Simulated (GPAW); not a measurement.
### STM contrast on 1T-TiS2 monolayer

The cell holds 3 atoms: 2 S and 1 Ti. Cell: a = 3.408 Å, b = 3.408 Å, c = 20.854 Å, α = 90.0°, β = 90.0°, γ = 120.0°. Vacuum lies along c.

```xyz
3
Lattice="3.4083 0.0000 0.0000 -1.7041 2.9517 0.0000 0.0000 0.0000 20.8542" Properties=species:S:1:pos:R:3
S     1.7041    0.9839    9.0000
Ti    0.0000    0.0000   10.4271
S     0.0000    1.9678   11.8542
```

* method: GPAW, PAW setups; slab in vacuum (and 1 further level or step)
* program: GPAW 26.7.0
* settings of one run: mode pw, cutoff 400 eV, PBE, k mesh (9, 9), fermi-dirac smearing, smearing width 0.05 eV, nbands 160, dipole on, probe 6.8 Å, height 4 Å, vac 9 Å, STM (-0.5, 0.5) V
* cost: 3 runs, 3.9 min in all on 1 thread of Arm Neoverse V2, shared host (the runs of this entry)
* notes: A level lies at the Fermi level, so the layer came out without a gap at this level of theory, however far the next level lies. The runs had no spin polarisation, so a magnetic state, which thin layers of d-metal atoms can have, wasn’t tested. The layer’s cell and atoms come from the relaxation; spin-orbit coupling and temperature are left out.
* work function, upper and lower face: 5.780 and 5.788 eV
* dipole along the normal: 4.5e-4 e Å
* corrugation at 0.5 V: 0.334 Å

At 0.5 V the tip height varies by 0.33 Å over the cell. Negative sample bias images filled states, positive bias empty ones. The images are of Tersoff-Hamann type: an s-wave tip, no tip-sample forces, heights closer than in a microscope.

[Logs are printed without paths, hosts, clocks, repeated set-up lines and the standing remarks that a program may print on its own settings, such as how far it seeks lower states.]

[Hosts, paths, dates, database ids (printed as entryN), source tags and the programs' standing remarks are cut or masked in the printed files.]
